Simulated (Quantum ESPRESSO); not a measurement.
# 2H-WTe2, 1 layer, stepped through biaxial strain, part 4 of 7

Wanted: a table for 2H-WTe2, 1 layer against biaxial strain, and what can be fitted to it.

Quantum ESPRESSO 7.5; plane-wave DFT, PBE, GBRV ultrasoft pseudopotentials.

So far. Step 3 (Relaxation with pw.x, -4 %): The relaxation lowers the energy by 19 meV an atom. Step 6 (Band structure, -4 %): Along this path the valence top lies at K and the conduction bottom between K and Γ.

### 7. SCF with pw.x, -4 %

Level of this step: plane-wave DFT, PBE, PseudoDojo fully relativistic norm-conserving pseudopotentials (Quantum ESPRESSO 7.5).

Contents of m0.soc.in:

```
&control
  prefix = 'm0.soc'
  outdir = './out'
  pseudo_dir = './pseudo'
  calculation = 'scf'
  tprnfor = .true.
/
&system
  ibrav = 0
  nat = 3
  ntyp = 2
  ecutwfc = 68
  ecutrho = 272
  occupations = 'smearing'
  smearing = 'fd'
  degauss = 0.002
  noncolin = .true.
  lspinorb = .true.
  nbnd = 52
/
&electrons
  conv_thr = 1e-07
  mixing_beta = 0.4
  electron_maxstep = 120
  mixing_mode = 'plain'
/
ATOMIC_SPECIES
  Te  127.6000  Te.dojo-fr-pbe-0.4-standard.upf
  W   183.8400  W.dojo-fr-pbe-0.4-standard.upf
CELL_PARAMETERS angstrom
  3.42456672000000 0.00000000000000 0.00000000000000
  -1.71228336000000 2.96576177664000 0.00000000000000
  0.00000000000000 0.00000000000000 18.98363184400000
ATOMIC_POSITIONS crystal
  Te  0.333333333300 0.666666666700 0.400984918100
  W   0.000000000000 0.000000000000 0.500000000000
  Te  0.333333333300 0.666666666700 0.599015081900
K_POINTS automatic
  6 6 1 0 0 0
```

On the command line:

```bash
OMP_NUM_THREADS=1 mpirun -n 4 pw.x -nk 2 -in m0.soc.in > m0.soc.out
```

The log of the run:

```text
[banner, memory and clock lines left out]
Program PWSCF v.7.5 starts
[citation notice left out]

[...]
Message from routine setup:
[...]
bravais-lattice index     =            0
     lattice parameter (alat)  =       6.4715  a.u.
     unit-cell volume          =    1301.1213 (a.u.)^3
     number of atoms/cell      =            3
     number of atomic types    =            2
     number of electrons       =        46.00
     number of Kohn-Sham states=           52
     kinetic-energy cutoff     =      68.0000  Ry
     charge density cutoff     =     272.0000  Ry
     scf convergence threshold =      1.0E-07
     mixing beta               =       0.4000
     number of iterations used =            8  plain     mixing
     Exchange-correlation= PBE
                           (   1   4   3   4   0   0   0)
     Non magnetic calculation with spin-orbit

[...]
PseudoPot. # 1 for Te read from file:
     ./pseudo/Te.dojo-fr-pbe-0.4-standard.upf
     Pseudo is Norm-conserving + core correction, Zval = 16.0
     Generated using ONCVPSP code by D. R. Hamann
     Using radial grid of 1324 points, 10 beta functions with:
                l(1) =   0
                l(2) =   0
                l(3) =   1
                l(4) =   1
                l(5) =   1
                l(6) =   1
                l(7) =   2
                l(8) =   2
                l(9) =   2
               l(10) =   2

     PseudoPot. # 2 for W  read from file:
     ./pseudo/W.dojo-fr-pbe-0.4-standard.upf
     Pseudo is Norm-conserving + core correction, Zval = 14.0
     Generated using ONCVPSP code by D. R. Hamann
     Using radial grid of 1396 points, 14 beta functions with:
                l(1) =   0
                l(2) =   0
                l(3) =   1
                l(4) =   1
                l(5) =   1
                l(6) =   1
                l(7) =   2
                l(8) =   2
                l(9) =   2
               l(10) =   2
               l(11) =   3
               l(12) =   3
               l(13) =   3
               l(14) =   3

     atomic species   valence    mass     pseudopotential
     Te               16.00   127.60000     Te( 1.00)
     W                14.00   183.84000     W ( 1.00)

     12 Sym. Ops. (no inversion) found

[...]
number of k points=     7  Fermi-Dirac smearing, width (Ry)=  0.0020
[...]
Dense  grid:    98253 G-vectors     FFT dimensions: (  36,  36, 192)

     Initial potential from superposition of free atoms

     starting charge      45.9990, renormalised to      46.0000

     negative rho (up, down):  6.131E-05 0.000E+00
     Starting wfcs are   56 randomized atomic wfcs

     per-process dynamical memory:   113.6 Mb

     Self-consistent Calculation

     iteration #  1     ecut=    68.00 Ry     beta= 0.40
     Davidson diagonalization with overlap
     ethr =  1.00E-02,  avg # of iterations =  2.0

     Threshold (ethr) on eigenvalues was too large:
     Diagonalizing with lowered threshold

     Davidson diagonalization with overlap
     ethr =  3.92E-04,  avg # of iterations =  2.7

     negative rho (up, down):  3.282E-05 0.000E+00

     total energy              =    -571.15592122 Ry
     estimated scf accuracy    <       0.21472068 Ry

     iteration #  2     ecut=    68.00 Ry     beta= 0.40
[...]
negative rho (up, down):  2.565E-05 0.000E+00

[...]
total energy              =    -571.16858526 Ry
     estimated scf accuracy    <       0.63944072 Ry

     iteration #  3     ecut=    68.00 Ry     beta= 0.40
[...]
negative rho (up, down):  1.235E-06 0.000E+00

[...]
total energy              =    -571.23462917 Ry
     estimated scf accuracy    <       0.00834790 Ry

     iteration #  4     ecut=    68.00 Ry     beta= 0.40
[...]
negative rho (up, down):  2.093E-06 0.000E+00

[...]
total energy              =    -571.23901070 Ry
     estimated scf accuracy    <       0.02258027 Ry

     iteration #  5     ecut=    68.00 Ry     beta= 0.40
[...]
negative rho (up, down):  5.652E-07 0.000E+00

[...]
total energy              =    -571.23780960 Ry
     estimated scf accuracy    <       0.00701011 Ry

     iteration #  6     ecut=    68.00 Ry     beta= 0.40
[...]
negative rho (up, down):  9.982E-08 0.000E+00

[...]
total energy              =    -571.23876777 Ry
     estimated scf accuracy    <       0.00003809 Ry

     iteration #  7     ecut=    68.00 Ry     beta= 0.40
[...]
total energy              =    -571.23878240 Ry
     estimated scf accuracy    <       0.00031873 Ry

     iteration #  8     ecut=    68.00 Ry     beta= 0.40
[...]
total energy              =    -571.23880280 Ry
     estimated scf accuracy    <       0.00001350 Ry

     iteration #  9     ecut=    68.00 Ry     beta= 0.40
[...]
total energy              =    -571.23880560 Ry
     estimated scf accuracy    <       0.00000195 Ry

     iteration # 10     ecut=    68.00 Ry     beta= 0.40
[...]
End of self-consistent calculation

          k = 0.0000 0.0000 0.0000 ( 12377 PWs)   bands (ev):

   -71.3357 -71.3357 -42.7467 -42.7467 -35.2187 -35.2187 -35.2132 -35.2132
   -35.1693 -35.1693 -35.1682 -35.1682 -33.7680 -33.7680 -33.7615 -33.7615
   -33.7436 -33.7436 -33.7172 -33.7172 -33.7069 -33.7069 -33.7057 -33.7057
   -33.0144 -33.0144 -32.8676 -32.8676 -11.0340 -11.0340  -9.9823  -9.9823
    -3.6164  -3.6164  -0.2845  -0.2845   0.6661   0.6661   0.9581   0.9581
     1.1233   1.1233   1.8158   1.8158   1.9941   1.9941   5.3833   5.3833
     5.6869   5.6869   6.1123   6.1124

          k = 0.0000 0.1925 0.0000 ( 12351 PWs)   bands (ev):

   -71.3343 -71.3343 -42.7534 -42.7534 -35.2153 -35.2153 -35.2123 -35.2123
   -35.1720 -35.1720 -35.1676 -35.1676 -33.7678 -33.7678 -33.7570 -33.7570
   -33.7433 -33.7433 -33.7213 -33.7213 -33.7062 -33.7062 -33.7031 -33.7031
   -33.0085 -33.0085 -32.8967 -32.8967 -10.5890 -10.5890  -9.6715  -9.6715
    -3.1123  -3.1123  -0.5946  -0.5946  -0.2075  -0.2075   0.9022   0.9022
     1.0907   1.0907   1.4553   1.4553   1.6093   1.6093   4.2822   4.2822
     4.8022   4.8022   5.2708   5.2708

[...]
the Fermi energy is     3.0106 ev

!    total energy              =    -571.23880581 Ry
     estimated scf accuracy    <       0.00000003 Ry
     smearing contrib. (-TS)   =      -0.00000000 Ry
     internal energy E=F+TS    =    -571.23880581 Ry

     The total energy is F=E-TS. E is the sum of the following terms:
     one-electron contribution =   -2325.03532778 Ry
     hartree contribution      =    1164.12292910 Ry
     xc contribution           =    -131.81005875 Ry
     ewald contribution        =     721.48365162 Ry

     convergence has been achieved in  10 iterations

     Forces acting on atoms (cartesian axes, Ry/au):

     atom    1 type  1   force =     0.00000000    0.00000000    0.00121827
     atom    2 type  2   force =     0.00000000    0.00000000    0.00000000
     atom    3 type  1   force =     0.00000000    0.00000000   -0.00121827

     Total force =     0.001723     Total SCF correction =     0.001099
     SCF correction compared to forces is large: reduce conv_thr to get better values

[...]
```

The job ended after 68 s (4 MPI ranks of Arm Neoverse V1, shared host; peak memory 0.84 GiB).

Read from the output:

* free energy: -7772.0999 eV
* Fermi energy: 3.011 eV
* valence top, on the run's zero: 2.562 eV
* conduction bottom, on the run's zero: 3.493 eV
* gap by band count: 0.9306 eV

### 8. Bands along a path, -4 %

Contents of m0.soc.bands.in:

```
&control
  prefix = 'm0.soc.bands'
  outdir = './out'
  pseudo_dir = './pseudo'
  calculation = 'bands'
/
&system
  ibrav = 0
  nat = 3
  ntyp = 2
  ecutwfc = 68
  ecutrho = 272
  occupations = 'smearing'
  smearing = 'fd'
  degauss = 0.002
  noncolin = .true.
  lspinorb = .true.
  nbnd = 52
/
&electrons
  conv_thr = 1e-07
  mixing_beta = 0.4
  electron_maxstep = 120
  mixing_mode = 'plain'
/
ATOMIC_SPECIES
  Te  127.6000  Te.dojo-fr-pbe-0.4-standard.upf
  W   183.8400  W.dojo-fr-pbe-0.4-standard.upf
CELL_PARAMETERS angstrom
  3.42456672000000 0.00000000000000 0.00000000000000
  -1.71228336000000 2.96576177664000 0.00000000000000
  0.00000000000000 0.00000000000000 18.98363184400000
ATOMIC_POSITIONS crystal
  Te  0.333333333300 0.666666666700 0.400984918100
  W   0.000000000000 0.000000000000 0.500000000000
  Te  0.333333333300 0.666666666700 0.599015081900
K_POINTS crystal_b
4
  0.0000000000 0.0000000000 0.0000000000 10
  0.5000000000 0.0000000000 0.0000000000 10
  0.3333333333 0.3333333333 0.0000000000 10
  0.0000000000 0.0000000000 0.0000000000 1
```

On the command line:

```bash
cp -r out/m0.soc.save out/m0.soc.bands.save
cp out/m0.soc.xml out/m0.soc.bands.xml
OMP_NUM_THREADS=1 mpirun -n 4 pw.x -nk 4 -in m0.soc.bands.in > m0.soc.bands.out
```

The log of the run:

```text
[banner, memory and clock lines left out]
Program PWSCF v.7.5 starts
[citation notice left out]

[...]
Message from routine setup:
[...]
bravais-lattice index     =            0
     lattice parameter (alat)  =       6.4715  a.u.
     unit-cell volume          =    1301.1213 (a.u.)^3
     number of atoms/cell      =            3
     number of atomic types    =            2
     number of electrons       =        46.00
     number of Kohn-Sham states=           52
     kinetic-energy cutoff     =      68.0000  Ry
     charge density cutoff     =     272.0000  Ry
     Exchange-correlation= PBE
                           (   1   4   3   4   0   0   0)
     Non magnetic calculation with spin-orbit

[...]
PseudoPot. # 1 for Te read from file:
     ./pseudo/Te.dojo-fr-pbe-0.4-standard.upf
     Pseudo is Norm-conserving + core correction, Zval = 16.0
     Generated using ONCVPSP code by D. R. Hamann
     Using radial grid of 1324 points, 10 beta functions with:
                l(1) =   0
                l(2) =   0
                l(3) =   1
                l(4) =   1
                l(5) =   1
                l(6) =   1
                l(7) =   2
                l(8) =   2
                l(9) =   2
               l(10) =   2

     PseudoPot. # 2 for W  read from file:
     ./pseudo/W.dojo-fr-pbe-0.4-standard.upf
     Pseudo is Norm-conserving + core correction, Zval = 14.0
     Generated using ONCVPSP code by D. R. Hamann
     Using radial grid of 1396 points, 14 beta functions with:
                l(1) =   0
                l(2) =   0
                l(3) =   1
                l(4) =   1
                l(5) =   1
                l(6) =   1
                l(7) =   2
                l(8) =   2
                l(9) =   2
               l(10) =   2
               l(11) =   3
               l(12) =   3
               l(13) =   3
               l(14) =   3

     atomic species   valence    mass     pseudopotential
     Te               16.00   127.60000     Te( 1.00)
     W                14.00   183.84000     W ( 1.00)

     12 Sym. Ops. (no inversion) found

[...]
number of k points=    31  Fermi-Dirac smearing, width (Ry)=  0.0020
[...]
Dense  grid:    98253 G-vectors     FFT dimensions: (  36,  36, 192)

     The potential is recalculated from file :
     ./out/m0.soc.bands.save/charge-density

     Starting wfcs are   56 randomized atomic wfcs

     Band Structure Calculation
     Davidson diagonalization with overlap
     c_bands:  2 eigenvalues not converged

     ethr =  2.17E-10,  avg # of iterations = 45.7

     End of band structure calculation

          k = 0.0000 0.0000 0.0000 ( 12377 PWs)   bands (ev):

   -71.3317 -71.3317 -42.7428 -42.7428 -35.2180 -35.2180 -35.2126 -35.2126
   -35.1687 -35.1687 -35.1676 -35.1676 -33.7673 -33.7673 -33.7609 -33.7609
   -33.7429 -33.7429 -33.7166 -33.7166 -33.7063 -33.7063 -33.7051 -33.7051
   -33.0107 -33.0107 -32.8640 -32.8640 -11.0326 -11.0326  -9.9813  -9.9813
    -3.6149  -3.6149  -0.2837  -0.2837   0.6690   0.6690   0.9607   0.9607
     1.1258   1.1258   1.8182   1.8182   1.9967   1.9967   5.3848   5.3848
     5.6882   5.6882   6.0972   6.1102

          k = 0.0500 0.0289 0.0000 ( 12389 PWs)   bands (ev):

   -71.3316 -71.3316 -42.7435 -42.7435 -35.2177 -35.2177 -35.2125 -35.2125
   -35.1692 -35.1692 -35.1674 -35.1674 -33.7673 -33.7673 -33.7603 -33.7603
   -33.7428 -33.7428 -33.7171 -33.7171 -33.7063 -33.7063 -33.7048 -33.7048
   -33.0100 -33.0100 -32.8670 -32.8670 -10.9916 -10.9916  -9.9526  -9.9526
    -3.5673  -3.5673  -0.3090  -0.3090   0.6232   0.6232   0.9230   0.9230
     1.1322   1.1322   1.7904   1.7904   1.9459   1.9459   5.3266   5.3266
     5.4996   5.4996   5.9596   5.9596

[...]
```

Elapsed: 2.9 min, on 4 MPI ranks; peak memory 0.89 GiB; 12 min of CPU time.

Numbers from this step:

| Property | Result |
| --- | --- |
| valence top, on the run's zero | 2.565 eV |
| conduction bottom, on the run's zero | 3.363 eV |
| gap by band count | 0.7977 eV |

Band numbers count within the set of bands kept for display. The electronic bands at the labelled points (eV, zero at the highest filled level of the SCF mesh; v1 is the highest filled band, c1 the lowest empty one):

| point | v4 | v3 | v2 | v1 | c1 | c2 | c3 | c4 |
| --- | --- | --- | --- | --- | --- | --- | --- | --- |
| Γ | -0.74 | -0.74 | -0.57 | -0.57 | 2.82 | 2.82 | 3.13 | 3.13 |
| halfway | -1.26 | -1.26 | -0.93 | -0.93 | 1.22 | 1.22 | 2.15 | 2.15 |
| M | -1.32 | -1.32 | -0.37 | -0.37 | 1.76 | 1.76 | 1.95 | 1.95 |
| halfway | -2.26 | -2.25 | -0.70 | -0.31 | 1.60 | 1.71 | 2.12 | 2.20 |
| K | -2.43 | -2.34 | -0.43 | 0.00 | 1.13 | 1.31 | 1.56 | 1.70 |
| halfway | -1.63 | -1.22 | -0.81 | -0.54 | 0.93 | 0.99 | 1.88 | 1.90 |
| Γ | -0.74 | -0.74 | -0.57 | -0.57 | 2.82 | 2.82 | 3.13 | 3.13 |

Along this path the valence top lies at K and the conduction bottom between K and Γ.

(Part 4 of 7 ends here.)

[Logs are printed without paths, hosts, clocks, repeated set-up lines and the standing remarks that a program may print on its own settings, such as how far it seeks lower states.]

[Hosts, paths, dates, database ids (printed as entryN), source tags and the programs' standing remarks are cut or masked in the printed files.]

[Maps of the electrostatic potential energy from the unnamed code leave out the sawtooth potential of an applied field or a dipole correction, so their vacuum need not be flat; planar profiles and work functions include it.]
